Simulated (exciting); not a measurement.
**Ba L₃-edge absorption of BaLiF3, all-electron BSE**

How far do the exchange and direct terms reshape the Ba L₃ edge of BaLiF3?

Calculated with exciting sodium; X-ray absorption, core-level Bethe-Salpeter equation, exchange and statically screened direct term, Tamm-Dancoff, all-electron LAPW+lo LDA.

### Step 1. Starting point

The structure is cubic, space group Pm-3m (No. 221). The conventional cell has a = 3.989 Å, b = 3.989 Å, c = 3.989 Å, α = 90.00°, β = 90.00°, γ = 90.00°. Ba has 12 F at 2.82 Å nearest. F has 2 Li at 1.99 Å and 4 Ba at 2.82 Å nearest. Nearest to Li lie 6 F at 1.99 Å. Farther neighbours and most contacts between anions are not listed.

As a file:

```xyz
5
Lattice="3.9886 0.0000 0.0000 0.0000 3.9886 0.0000 0.0000 0.0000 3.9886" Properties=species:S:1:pos:R:3 pbc="T T T"
Ba    0.0000    0.0000    0.0000
F     1.9943    0.0000    1.9943
F     1.9943    1.9943    0.0000
F     0.0000    1.9943    1.9943
Li    1.9943    1.9943    1.9943
```

Differences between curves are given as r.m.s. difference over r.m.s. height.

### Step 2. Ground state

The species files are the program's own, with muffin-tin radii set in the input.

input.xml

```
<input>
  <title>BaLiF3</title>
  <structure speciespath="." autormt="false" epslat="1.0e-5">
    <crystal>
      <basevect>7.5373269239 0.0000000000 0.0000000000</basevect>
      <basevect>0.0000000000 7.5373269239 0.0000000000</basevect>
      <basevect>0.0000000000 0.0000000000 7.5373269239</basevect>
    </crystal>
    <species speciesfile="Ba.xml" rmt="2.464">
      <atom coord="0.0000000000 0.0000000000 0.0000000000"/>
    </species>
    <species speciesfile="F.xml" rmt="1.752">
      <atom coord="0.5000000000 0.0000000000 0.5000000000"/>
      <atom coord="0.5000000000 0.5000000000 0.0000000000"/>
      <atom coord="0.0000000000 0.5000000000 0.5000000000"/>
    </species>
    <species speciesfile="Li.xml" rmt="1.904">
      <atom coord="0.5000000000 0.5000000000 0.5000000000"/>
    </species>
  </structure>
  <groundstate do="fromscratch" xctype="LDA_PW" ngridk="4 4 4" rgkmax="7" gmaxvr="14" nempty="8" swidth="0.001" maxscl="100" epsengy="1e-5"/>
</input>
```

On the command line:

```
OMP_NUM_THREADS=1 mpirun -n 2 exciting
```

Log:

```text
EXCITING SODIUM started
********************************************************************************
* Ground-state run starting from atomic densities                              *
********************************************************************************
+ Starting initialization                                                      +
 Lattice vectors (cartesian) :
      7.5373269239      0.0000000000      0.0000000000
      0.0000000000      7.5373269239      0.0000000000
      0.0000000000      0.0000000000      7.5373269239
 Reciprocal lattice vectors (cartesian) :
      0.8336092318      0.0000000000      0.0000000000
      0.0000000000      0.8336092318      0.0000000000
      0.0000000000      0.0000000000      0.8336092318
 Unit cell volume                           :     428.2053196488
 Brillouin zone volume                      :       0.5792786826
 Species :    1 (Ba)
     parameters loaded from                 :    Ba.xml
     name                                   :    barium
     nuclear charge                         :     -56.00000000
     electronic charge                      :      56.00000000
     atomic mass                            :  250331.80700000
     muffin-tin radius                      :       2.46400000
     # of radial points in muffin-tin       :     600
     atomic positions (lattice) :
       1 :   0.00000000  0.00000000  0.00000000
 Species :    2 (F)
     parameters loaded from                 :    F.xml
     name                                   :    fluorine
     nuclear charge                         :      -9.00000000
     electronic charge                      :       9.00000000
     atomic mass                            :   34631.97043000
     muffin-tin radius                      :       1.75200000
     # of radial points in muffin-tin       :     250
     atomic positions (lattice) :
       1 :   0.50000000  0.00000000  0.50000000
       2 :   0.50000000  0.50000000  0.00000000
       3 :   0.00000000  0.50000000  0.50000000
 Species :    3 (Li)
     parameters loaded from                 :    Li.xml
     name                                   :    lithium
     nuclear charge                         :      -3.00000000
     electronic charge                      :       3.00000000
     atomic mass                            :   12652.66897000
     muffin-tin radius                      :       1.90400000
     # of radial points in muffin-tin       :     250
     atomic positions (lattice) :
       1 :   0.50000000  0.50000000  0.50000000
 Total number of atoms per unit cell        :       5
 Spin treatment                             :    spin-unpolarised
 Number of Bravais lattice symmetries       :      48
 Number of crystal symmetries               :      48
 k-point grid                               :       4    4    4
 Total number of k-points                   :      10
 k-point set is reduced with crystal symmetries
 R^MT_min * |G+k|_max (rgkmax)              :       7.00000000
 Species with R^MT_min                      :       2 (F)
 Maximum |G+k| for APW functions            :       3.99543379
 Maximum |G| for potential and density      :      14.00000000
 G-vector grid sizes                        :      36    36    36
 Total number of G-vectors                  :   19933
 Maximum angular momentum used for
     APW functions                          :       8
     computing H and O matrix elements      :       8
     potential and density                  :       8
     inner part of muffin-tin               :       2
 Total nuclear charge                       :     -86.00000000
 Total electronic charge                    :      86.00000000
 Total core charge                          :      42.00000000
 Total valence charge                       :      44.00000000
 Number of empty states                     :       8
 Total number of valence states             :      31
 Maximum Hamiltonian size                   :     512
 Maximum number of plane-waves              :     480
 Total number of local-orbitals             :      32
 Exchange-correlation type                  :       3
     Perdew-Wang, Phys. Rev. B 45, 13244 (1992)
 Smearing scheme                            :    Gaussian
 Smearing width                             :       0.00100000
 Using multisecant Broyden potential mixing
+ Ending initialization                                                        +
********************************************************************************
* Groundstate module started                                                   *
********************************************************************************
 Output level for this task is set to normal
+ Self-consistent loop started                                                 +
 Density and potential initialised from atomic data
+ SCF iteration number :    1                                                  +
 Total energy                               :     -8438.31993890
 _______________________________________________________________
 Fermi energy                               :         0.14883362
 Kinetic energy                             :      8987.10299231
 Coulomb energy                             :    -17201.41323322
 Exchange energy                            :      -216.42940096
 Correlation energy                         :        -7.58029703
 DOS at Fermi energy (states/Ha/cell)       :         0.00000000
 Electron charges :
     core                                   :        42.00000000
     core leakage                           :         0.00005891
     valence                                :        44.00000000
     interstitial                           :         4.58751566
     charge in muffin-tin spheres :
                  atom     1    Ba          :        52.75287119
                  atom     2     F          :         8.80689558
                  atom     3     F          :         8.80689558
                  atom     4     F          :         8.80689558
                  atom     5    Li          :         2.23892641
     total charge in muffin-tins            :        81.41248434
     total charge                           :        86.00000000
 Estimated fundamental gap                  :         0.33648153
        valence-band maximum at    1      0.0000  0.0000  0.0000
     conduction-band minimum at    1      0.0000  0.0000  0.0000
[... further iterations ...]
| Convergence targets achieved. Performing final SCF iteration                 +
 Total energy                               :     -8439.03453746
 _______________________________________________________________
 Fermi energy                               :         0.18838500
 Kinetic energy                             :      8983.87415455
 Coulomb energy                             :    -17199.42621421
 Exchange energy                            :      -215.92255741
 Correlation energy                         :        -7.55992039
 DOS at Fermi energy (states/Ha/cell)       :         0.00000000
 Electron charges :
     core                                   :        42.00000000
     core leakage                           :         0.00005778
     valence                                :        44.00000000
     interstitial                           :         5.06183862
     charge in muffin-tin spheres :
                  atom     1    Ba          :        52.91815812
                  atom     2     F          :         8.57861323
                  atom     3     F          :         8.57861323
                  atom     4     F          :         8.57861323
                  atom     5    Li          :         2.28416356
     total charge in muffin-tins            :        80.93816138
     total charge                           :        86.00000000
 Estimated fundamental gap                  :         0.24164088
        valence-band maximum at    1      0.0000  0.0000  0.0000
     conduction-band minimum at    1      0.0000  0.0000  0.0000
+ Self-consistent loop stopped                                                 +
 STATE.OUT is written
********************************************************************************
* Groundstate module stopped                                                   *
********************************************************************************
 Total time spent (seconds)                 :        84.91
- CAUTION! Warnings have been written in file WARNING.OUT !                    -
| EXCITING SODIUM stopped                                                      =
```

It took 87 s on 2 MPI ranks of Intel Xeon at 2.50GHz (Skylake/Cascade Lake), shared host.

The warnings file holds hints only, no warning.

The mesh shows a gap of 6.58 eV. Core levels (Dirac, from the valence top):

```
atom  level  energy (eV)
  Ba  2p3/2      -5147.0
  Ba  3s1/2      -1229.5
  Ba  3p1/2      -1087.2
  Ba  3p3/2      -1013.5
  Ba  3d3/2       -762.9
  Ba  3d5/2       -747.2
  Ba  4s1/2       -232.3
  Ba  4p1/2       -180.5
  Ba  4p3/2       -165.1
   F  1s1/2       -646.6
```

### Step 3. A richer basis for the empty states

Each species file gets more local orbitals, built from u and its energy derivative at 0.15 Ha and u at 0.9 Ha.

input.xml is that of step 2.

SPECIES.xml, added lines

```
<lo l="L">  <!-- L = 0, 1, 2, and 3 from Cs on -->
  <wf matchingOrder="0" trialEnergy="0.1500" searchE="false"/>
  <wf matchingOrder="1" trialEnergy="0.1500" searchE="false"/>
  <wf matchingOrder="0" trialEnergy="0.9000" searchE="false"/>
</lo>
```

On the command line:

```
OMP_NUM_THREADS=1 mpirun -n 2 exciting
```

Log:

```text
EXCITING SODIUM started
********************************************************************************
* Ground-state run starting from atomic densities                              *
********************************************************************************
+ Starting initialization                                                      +
[... lattice and species ...]
 Spin treatment                             :    spin-unpolarised
 Number of Bravais lattice symmetries       :      48
[...]
+ Self-consistent loop stopped                                                 +
 STATE.OUT is written
********************************************************************************
* Groundstate module stopped                                                   *
********************************************************************************
 Total time spent (seconds)                 :        84.99
- CAUTION! Warnings have been written in file WARNING.OUT !                    -
| EXCITING SODIUM stopped                                                      =
[key lines of the parts left out:]
Total energy                               :     -8439.03555565
Fermi energy                               :         0.18902834
```

Run time: 87 s. Hardware: 2 MPI ranks.

Against the first ground state the total energy moves by -6 meV an atom and the gap by -0.01 eV.

(Part 1 of 3 ends here.)

[Banner, clock and machine lines of the logs are left out without a mark of their own.]

[Logs are printed without paths, hosts, clocks, repeated set-up lines and the standing remarks that a program may print on its own settings, such as how far it seeks lower states.]

[Hosts, paths, dates, database ids (printed as entryN), source tags and the programs' standing remarks are cut or masked in the printed files.]
